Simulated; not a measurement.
# Na on Al(100): change of the work function

Aim: the work function of Al(100) at several coverages of Na (hollow site), and the dipole that each adsorbate carries.

Calculated with an electronic-structure code; plane-wave DFT, PBE, built-in PAW, in the first sound run; inputs show where later runs differ.

### Step 1. Starting point

The cell holds 4 atoms: 4 Al. Its edges and angles: a = 2.864 Å, b = 2.864 Å, c = 24.075 Å, α = 90.0°, β = 90.0°, γ = 90.0°. Vacuum lies along c.

### Step 2. The clean slab

The bare slab comes first, as the zero from which every change is counted. The two lowest layers are held at bulk places and the upper ones relax. The dipole correction removes the false field that a one-sided slab makes across the periodic vacuum, so each face gets a flat vacuum level of its own.

input.yaml

```yaml
crystal:
  lattice:
    - [2.8637824638, 0.0, 0.0]
    - [0.0, 2.8637824638, 0.0]
    - [0.0, 0.0, 24.075]
  atoms:
    - { symbol: Al, position: [0.5, 0.5, 0.3738317757] }
    - { symbol: Al, position: [0.0, 0.0, 0.4579439252] }
    - { symbol: Al, position: [0.5, 0.5, 0.5420560748] }
    - { symbol: Al, position: [0.0, 0.0, 0.6261682243] }
kpoints:
  mp_grid: { grid: [10, 10, 1] }
hamiltonian:
  xc: pbe
scf:
  occupations: { method: fermi_dirac, width: 0.1 }
  convergence: { dr2_threshold: 1.0e-08 }
efield:
  axis: 3
  dipole_correction: true
  ramp_position: 0.97
  ramp_width: 0.06
relax:
  f_tol: 0.02
  max_steps: 60
  constraints: [{ sites: [0, 1] }]
output:
  write_potential: true
  write_density: true
  volumetric_format: npy
```

The run is started by

```sh
$ dft run input.yaml --threads 4 --pin off --max-ram 6144MiB --backend cpu --events-out ev --progress --plain --runs-dir out
```

Numbers of over 12 decimals in the logs are rounded to 6 here.

What it wrote:

```text
Engine: dft, aarch64-unknown-linux-gnu
Pseudopotentials: kind: paw
Pseudopotential: Al, paw, valence charge 3, recommended cutoff 420 eV (normal), Al.paw
Functional definition: PBE
  parameter kappa = 0.804
  parameter beta = 0.066725
  exchange = pbe_x(kappa = kappa, mu = beta*pi^2/3)
  correlation = pbe_c(beta = beta)
Crystal: 4 atoms, lattice volume = 197.445 Å³
Basis set: ecut = 420 eV, 3877 PW (Γ), exchange–correlation on 40×40×324 points (8 copies of the dense FFT grid, shifted against one another)
Bands: 10, of which v1, the nominal top of the filled ones, is band 6 counted from 1 (5 counted from 0)
Symmetry: 8 space group operations
k-points: 21 of 100
Non-local potential: Al, projectors of the file, l = 0: 2, l = 1: 2, l = 2: 1
PAW form: soft (Blöchl's): semilocal exchange-correlation on the pseudo side does not see the compensation charge
PAW one-centre angular grid: Al, 110 points (default); XC on 64 Gauss nodes
Initial density: superposition of atomic densities (neutral atoms: chi_scale 0, normalization atom), corrected by the library's trained network
Initial wavefunctions: pseudopotential atomic-orbital guess
Functional: x = pbe(κ = 0.804, μ = 0.219515), c = pbe(β = 0.066725)
SCF iter   1: F=—  HF=-2149.024311 eV  |F-HF|=—  |Δ(HF+E_count)|=         —  Δρ=1.17e-3  dr2=6.88e-3  ethr=1.77e-3  p=0.000 e·Å  D=4.85e-14 V/Å  ΔV_dip=-0.00 eV  dr2_dipole=2.43e-11  V_vac-E_F(+/−)=4.18/4.18 eV  ⟨swp⟩=8.0  Hψ=1869  notcnv=0
efield: sawtooth ramp at fractional position 0.9700 (set: `efield.ramp_position`, or a place that a band, a saddle search or an elastic batch's reference lends), width 0.0600; the density the first Hamiltonian is built on has a dipole p = 0.000 e·Å; the dipole correction subtracts the counter field D = 4.85e-14 V/Å, which shifts the + side's vacuum level by -0.00 eV against the − side's; the planar-averaged density in the ramp window peaks in size at 7.4e-6 e/Å³
preconditioner: auto → LDOS  [metal: Δε(μ)=0.082 eV  Ē_g=6.208 eV  σ=0.100 eV  W_gap=0.20  n_scr=12 (ndim 8)  ℏωp=9.2 eV  f_vac=0.539  D(μ)=2.20/eV (n_scr^D=10)  β→1.0]
SCF iter   2: F=—  HF=-2149.023751 eV  |F-HF|=—  |Δ(HF+E_count)|=   5.60e-4  Δρ=3.01e-4  dr2=2.23e-4  ethr=5.73e-5  p=0.000 e·Å  D=1.54e-5 V/Å  ΔV_dip=-0.00 eV  dr2_dipole=4.74e-10  V_vac-E_F(+/−)=4.35/4.35 eV  ⟨swp⟩=2.4  Hψ=510  notcnv=0
SCF iter   3: F=—  HF=-2149.023943 eV  |F-HF|=—  |Δ(HF+E_count)|=   1.92e-4  Δρ=9.38e-5  dr2=6.22e-5  ethr=1.86e-6  p=0.000 e·Å  D=9.18e-7 V/Å  ΔV_dip=-0.00 eV  dr2_dipole=4.36e-13  V_vac-E_F(+/−)=4.35/4.35 eV  ⟨swp⟩=2.4  Hψ=387  notcnv=0
SCF iter   4: F=—  HF=-2149.024117 eV  |F-HF|=—  |Δ(HF+E_count)|=   1.74e-4  Δρ=2.94e-5  dr2=1.97e-6  ethr=5.18e-7  p=0.000 e·Å  D=1.50e-6 V/Å  ΔV_dip=-0.00 eV  dr2_dipole=3.61e-11  V_vac-E_F(+/−)=4.35/4.35 eV  ⟨swp⟩=2.6  Hψ=340  notcnv=0
SCF iter   5: F=—  HF=-2149.024120 eV  |F-HF|=—  |Δ(HF+E_count)|=   3.15e-6  Δρ=4.03e-6  dr2=7.98e-8  ethr=1.64e-8  p=0.000 e·Å  D=4.32e-7 V/Å  ΔV_dip=-0.00 eV  dr2_dipole=1.45e-12  V_vac-E_F(+/−)=4.35/4.35 eV  ⟨swp⟩=2.5  Hψ=386  notcnv=0
SCF iter   6: F=-2149.024120 eV  HF=-2149.024120 eV  |F-HF|=6.94e-9  |Δ(HF+E_count)|=   8.29e-8  Δρ=5.83e-7  dr2=2.88e-9  ethr=8.33e-11  p=-0.000 e·Å  D=-3.86e-8 V/Å  ΔV_dip=0.00 eV  dr2_dipole=1.35e-13  V_vac-E_F(+/−)=4.34/4.34 eV  ⟨swp⟩=10.0  Hψ=1476  notcnv=0
SCF 1 converged in 6 iterations: F = -2149.024120 eV  dr2 = 2.88e-9
  greatest PAW one-centre occupation: 0.476 electrons in one spin orbital (limit 2), on the Al atom at site 3 (counted from 0), in its partial waves of l = 0
relax step   1: F+E_penalty+E_count = -2149.02412048 eV  Δ(F+E_penalty+E_count) = +0.000e0 eV  max|allowed force component| = 1.720e-1 eV/Å  Δτ_max = 0.0000 Å  (6 SCF iters, accepted)
Initial density: handed on by an earlier stage of this run
Initial wavefunctions: those handed on with the density
iter 1 solved again at ethr=9.27e-4 eV; its pass at ethr=3.10e-3 eV (dr2=1.11e-1 eV) is discarded
SCF iter   1: F=—  HF=-2149.049538 eV  |F-HF|=—  |Δ(HF+E_count)|=         —  Δρ=2.50e-3  dr2=1.04e-1  ethr=9.27e-4  p=-0.000 e·Å  D=-4.67e-8 V/Å  ΔV_dip=0.00 eV  dr2_dipole=1.41e-2  V_vac-E_F(+/−)=4.34/4.34 eV  ⟨swp⟩=1.3  Hψ=1606  notcnv=0
efield: sawtooth ramp at fractional position 0.9700 (set: `efield.ramp_position`, or a place that a band, a saddle search or an elastic batch's reference lends), width 0.0600; the density the first Hamiltonian is built on has a dipole p = -0.000 e·Å; the dipole correction subtracts the counter field D = -4.67e-8 V/Å, which shifts the + side's vacuum level by +0.00 eV against the − side's; the planar-averaged density in the ramp window peaks in size at 1.1e-7 e/Å³
preconditioner: auto → LDOS  [metal: Δε(μ)=0.106 eV  Ē_g=6.100 eV  σ=0.100 eV  W_gap=0.25  n_scr=12 (ndim 8)  ℏωp=9.2 eV  f_vac=0.527  D(μ)=2.23/eV (n_scr^D=10)  β→1.0]
SCF iter   2: F=—  HF=-2149.038888 eV  |F-HF|=—  |Δ(HF+E_count)|=   1.07e-2  Δρ=7.61e-4  dr2=1.54e-2  ethr=8.68e-4  p=0.001 e·Å  D=5.53e-4 V/Å  ΔV_dip=-0.01 eV  dr2_dipole=4.23e-3  V_vac-E_F(+/−)=4.33/4.34 eV  ⟨swp⟩=1.9  Hψ=258  notcnv=0
SCF iter   3: F=—  HF=-2149.038249 eV  |F-HF|=—  |Δ(HF+E_count)|=   6.39e-4  Δρ=2.45e-4  dr2=3.33e-4  ethr=1.28e-4  p=0.001 e·Å  D=9.29e-4 V/Å  ΔV_dip=-0.02 eV  dr2_dipole=3.91e-5  V_vac-E_F(+/−)=4.31/4.33 eV  ⟨swp⟩=1.9  Hψ=298  notcnv=0
SCF iter   4: F=—  HF=-2149.038312 eV  |F-HF|=—  |Δ(HF+E_count)|=   6.30e-5  Δρ=5.07e-5  dr2=4.31e-5  ethr=2.78e-6  p=0.001 e·Å  D=7.18e-4 V/Å  ΔV_dip=-0.02 eV  dr2_dipole=1.95e-6  V_vac-E_F(+/−)=4.31/4.32 eV  ⟨swp⟩=2.3  Hψ=358  notcnv=0
SCF iter   5: F=—  HF=-2149.038506 eV  |F-HF|=—  |Δ(HF+E_count)|=   1.95e-4  Δρ=1.29e-5  dr2=3.67e-6  ethr=3.59e-7  p=0.001 e·Å  D=8.74e-4 V/Å  ΔV_dip=-0.02 eV  dr2_dipole=7.27e-7  V_vac-E_F(+/−)=4.30/4.33 eV  ⟨swp⟩=2.0  Hψ=299  notcnv=0
SCF iter   6: F=—  HF=-2149.038507 eV  |F-HF|=—  |Δ(HF+E_count)|=   2.85e-7  Δρ=2.55e-6  dr2=1.16e-7  ethr=3.06e-8  p=0.001 e·Å  D=9.04e-4 V/Å  ΔV_dip=-0.02 eV  dr2_dipole=2.42e-8  V_vac-E_F(+/−)=4.30/4.32 eV  ⟨swp⟩=1.7  Hψ=266  notcnv=0
SCF iter   7: F=-2149.038507 eV  HF=-2149.038507 eV  |F-HF|=3.65e-9  |Δ(HF+E_count)|=   5.32e-8  Δρ=6.84e-7  dr2=2.94e-9  ethr=8.33e-11  p=0.001 e·Å  D=9.18e-4 V/Å  ΔV_dip=-0.02 eV  dr2_dipole=3.74e-11  V_vac-E_F(+/−)=4.30/4.32 eV  ⟨swp⟩=9.9  Hψ=1462  notcnv=0
SCF 2 converged in 7 iterations: F = -2149.038507 eV  dr2 = 2.94e-9
  greatest PAW one-centre occupation: 0.478 electrons in one spin orbital (limit 2), on the Al atom at site 3 (counted from 0), in its partial waves of l = 0
relax step   2: F+E_penalty+E_count = -2149.03850683 eV  Δ(F+E_penalty+E_count) = -1.439e-2 eV  max|allowed force component| = 6.225e-2 eV/Å  Δτ_max = 0.1950 Å  (7 SCF iters, accepted)
SCF iter   1: F=—  HF=-2149.042203 eV  |F-HF|=—  |Δ(HF+E_count)|=         —  Δρ=7.85e-4  dr2=9.68e-3  ethr=9.80e-4  p=0.001 e·Å  D=9.18e-4 V/Å  ΔV_dip=-0.02 eV  dr2_dipole=1.86e-3  V_vac-E_F(+/−)=4.30/4.32 eV  ⟨swp⟩=3.7  Hψ=921  notcnv=0
efield: sawtooth ramp at fractional position 0.9700 (set: `efield.ramp_position`, or a place that a band, a saddle search or an elastic batch's reference lends), width 0.0600; the density the first Hamiltonian is built on has a dipole p = 0.001 e·Å; the dipole correction subtracts the counter field D = 9.18e-4 V/Å, which shifts the + side's vacuum level by -0.02 eV against the − side's; the planar-averaged density in the ramp window peaks in size at 7.4e-8 e/Å³
preconditioner: auto → LDOS  [metal: Δε(μ)=0.147 eV  Ē_g=6.146 eV  σ=0.100 eV  W_gap=0.33  n_scr=12 (ndim 8)  ℏωp=9.2 eV  f_vac=0.533  D(μ)=2.19/eV (n_scr^D=10)  β→1.0]
SCF iter   2: F=—  HF=-2149.040947 eV  |F-HF|=—  |Δ(HF+E_count)|=   1.26e-3  Δρ=2.24e-4  dr2=8.62e-4  ethr=8.07e-5  p=0.001 e·Å  D=8.33e-4 V/Å  ΔV_dip=-0.02 eV  dr2_dipole=1.53e-4  V_vac-E_F(+/−)=4.31/4.33 eV  ⟨swp⟩=2.3  Hψ=465  notcnv=0
SCF iter   3: F=—  HF=-2149.040913 eV  |F-HF|=—  |Δ(HF+E_count)|=   3.35e-5  Δρ=6.24e-5  dr2=2.47e-5  ethr=7.18e-6  p=0.001 e·Å  D=5.61e-4 V/Å  ΔV_dip=-0.01 eV  dr2_dipole=1.77e-6  V_vac-E_F(+/−)=4.31/4.33 eV  ⟨swp⟩=1.9  Hψ=295  notcnv=0
SCF iter   4: F=—  HF=-2149.041096 eV  |F-HF|=—  |Δ(HF+E_count)|=   1.83e-4  Δρ=1.32e-5  dr2=1.63e-6  ethr=2.06e-7  p=0.001 e·Å  D=6.55e-4 V/Å  ΔV_dip=-0.02 eV  dr2_dipole=1.35e-8  V_vac-E_F(+/−)=4.31/4.33 eV  ⟨swp⟩=2.4  Hψ=356  notcnv=0
SCF iter   5: F=—  HF=-2149.041096 eV  |F-HF|=—  |Δ(HF+E_count)|=   1.21e-7  Δρ=3.47e-6  dr2=9.30e-8  ethr=1.36e-8  p=0.001 e·Å  D=6.42e-4 V/Å  ΔV_dip=-0.02 eV  dr2_dipole=6.06e-9  V_vac-E_F(+/−)=4.32/4.33 eV  ⟨swp⟩=2.4  Hψ=331  notcnv=0
SCF iter   6: F=-2149.041096 eV  HF=-2149.041096 eV  |F-HF|=7.26e-9  |Δ(HF+E_count)|=   5.72e-8  Δρ=7.77e-7  dr2=3.09e-9  ethr=8.33e-11  p=0.001 e·Å  D=6.39e-4 V/Å  ΔV_dip=-0.02 eV  dr2_dipole=4.66e-11  V_vac-E_F(+/−)=4.32/4.33 eV  ⟨swp⟩=9.5  Hψ=1429  notcnv=0
SCF 3 converged in 6 iterations: F = -2149.041096 eV  dr2 = 3.09e-9
relax step   3: F+E_penalty+E_count = -2149.04109648 eV  Δ(F+E_penalty+E_count) = -2.590e-3 eV  max|allowed force component| = 1.518e-2 eV/Å  Δτ_max = 0.0640 Å  (6 SCF iters, accepted)
NSCF: frozen V_eff on 21 k-points
the search or the solves at the SCF's close seem to have found levels that the self-consistency loop had missed (the run counts 1). By its estimate they hold under 1e-12 electrons; where the run keeps them, the occupations were computed again with them
WARN: The output density's exchange-correlation potential varies sharply where the density is thin. Do not read a vacuum level from v_tot or v_xc, or from such a field of the output density. On a cell that repeats whose density bears no net charge and no dipole along the vacuum's axis use v_es (v_loc + v_h of the components); under efield.dipole_correction with no amplitude use v_es + v_field, which holds any externa [...]
SCF converged after 6 iterations
Free energy (F): -2149.041096 eV
Harris-Foulkes:  -2149.041096 eV  (|F-HF|=7.26e-9)
Internal energy: -2148.971543 eV  (E = F + TS)
E sigma→0 (E₀):  -2149.006320 eV
Entropy (-TS):   -0.069553 eV (-17.388 meV/atom)
Fermi energy:    -0.159494 eV
Dipole field:    D = 0.000648 V/Å  (p = 0.000708 e·Å, saw-weighted, corrected)
Work function:   Φ+ = 4.3154 eV   Φ− = 4.3310 eV
Levels:          The Fermi level and band energies are counted from a zero that moves with the ramp; work functions are not
--- Per-component energies (eV) ---
  E_band       = -49.959343
  E_kinetic    = 84.921118
  E_local      = -2702.669755  (includes V_loc(G=0)·N_el)
  E_nonlocal   = 41.869471
  E_hartree    = 1325.791509
  E_xc         = -155.529253
  E_vxc        = -111.249436  (∫ρ·V_xc dr)
  E_paw        = -1869.047449  (= ΣΔE_a)
  E_vpaw       = -14.412949  (= ΣTr[D̂ρ^β])
  E_aug_tail   = -0.000008  (compensation charges beyond the density's cutoff)
  E_efield     = 0.000000  (sawtooth field / dipole correction)
  E_vefield    = -0.000410  (∫n·V_field dr)
  E_ewald      = 1125.692823
  E_smearing   = -0.069553  (= −TS)
  E_closure    = -0.000000  (closes the sum)
  Σ components = -2149.041096   (vs F -2149.041096, Δ=0.00e0)
--- Forces (eV/Å), atoms counted from 1 ---
  atom   1  Al    -0.00000000     0.00000000    -0.15943976
  atom   2  Al     0.00000000     0.00000000     0.13715351
  atom   3  Al    -0.00000000     0.00000000     0.01517768
  atom   4  Al    -0.00000000     0.00000000     0.00710670
  max |Σ_I F_I| component: 1.87e-6 eV/Å
--- Band table (eV; the first three rows and the last of 21) ---
  k-point 0: bands = ["-10.6376", "-9.3450", "-7.2131", "-4.4968", "-2.1719", "1.1678", "3.2419", "4.1184", "4.3728", "5.6490"]
  k-point 1: bands = ["-10.4577", "-9.1665", "-7.0365", "-4.3210", "-2.0045", "1.3310", "3.1663", "3.4145", "4.2998", "4.3254"]
  k-point 2: bands = ["-9.9196", "-8.6325", "-6.5080", "-3.7958", "-1.5046", "0.4087", "1.6347", "1.8723", "3.6938", "3.9629"]
  k-point 20: bands = ["-2.4891", "-2.4891", "-1.3042", "-1.3042", "-1.1920", "-1.1471", "0.1437", "0.1840", "0.7076", "0.7076"]
--- Relaxed structure (3 steps of the walk, 3 accepted, 0 SCFs on fresh bases) ---
  F+E_penalty+E_count = -2149.04109648 eV   max|allowed force component| = 1.518e-2 eV/Å
  atoms:
    - { symbol: Al, position: [0.5, 0.5, 0.373832] }
    - { symbol: Al, position: [0.0, 0.0, 0.457944] }
    - { symbol: Al, position: [0.5, 0.5, 0.545374] }
    - { symbol: Al, position: [0, 0.0, 0.631610] }
```

Elapsed: 6.2 s, on 4 threads of Arm Neoverse N1, shared host; peak memory 0.38 GiB.

The steps of the relaxation:

| step | energy less that of the first step (eV) | largest force component (eV/Å) |
| --- | --- | --- |
| 1 | 0.0000 | 0.1720 |
| 2 | -0.0144 | 0.0623 |
| 3 | -0.0170 | 0.0152 |

The run keeps the 8 symmetry operations that it works with, so distortions that break them were not tested.

The atoms that moved most (Å):

```
atom     dx     dy     dz  length
 Al4  0.000  0.000  0.131   0.131
 Al3  0.000  0.000  0.080   0.080
```

Final coordinates:

```xyz
4
Lattice="2.8638 0.0000 0.0000 0.0000 2.8638 0.0000 0.0000 0.0000 24.0750" Properties=species:S:1:pos:R:3
Al    1.4319    1.4319    9.0000
Al    0.0000    0.0000   11.0250
Al    1.4319    1.4319   13.1299
Al    0.0000    0.0000   15.2060
```

This step gave:

```
energy at zero smearing   : -2149.0063 eV
work function, upper face : 4.315 eV
dipole along the normal   : 7.08e-4 e·Å
```

Running mean over 2.025 Å of the planar mean; the ramp of the sawtooth is left out. The electron's electrostatic potential energy less the Fermi level by z:

```
z (Å)  electron's electrostatic potential energy less the Fermi level (eV)
  3.0                                                                 4.33
  3.5                                                                 4.33
  4.0                                                                 4.33
  4.5                                                                 4.33
  5.0                                                                 4.33
  5.5                                                                 4.31
  6.0                                                                 4.27
  6.5                                                                 4.10
  7.0                                                                 3.54
  7.5                                                                 1.92
  8.0                                                               -0.456
  8.5                                                                -2.75
  9.0                                                                -4.11
  9.5                                                                -4.47
 10.0                                                                -4.56
 10.5                                                                -4.61
 11.0                                                                -4.57
 11.5                                                                -4.38
 12.0                                                                -4.31
 12.5                                                                -4.32
 13.0                                                                -4.47
 13.5                                                                -4.44
 14.0                                                                -4.35
 14.5                                                                -4.29
 15.0                                                                -4.21
 15.5                                                                -3.45
 16.0                                                                -1.43
 16.5                                                                0.971
 17.0                                                                 3.03
 17.5                                                                 3.93
 18.0                                                                 4.21
 18.5                                                                 4.29
 19.0                                                                 4.31
 19.5                                                                 4.31
 20.0                                                                 4.31
 20.5                                                                 4.32
 21.0                                                                 4.32
```

The relaxation took 3 steps and lowered the energy by 0.017 eV; the largest force on the free atoms ends at 0.015 eV/Å.

The work function of the upper face is 4.32 eV.

[end of part 1 of 6]

[Logs are printed without paths, hosts, clocks, repeated set-up lines and the standing remarks that a program may print on its own settings, such as how far it seeks lower states.]

[Hosts, paths, dates, database ids (printed as entryN), source tags and the programs' standing remarks are cut or masked in the printed files.]

[Maps of the electrostatic potential energy from the program leave out the sawtooth potential of an applied field or a dipole correction, so their vacuum need not be flat; planar profiles and work functions include it.]
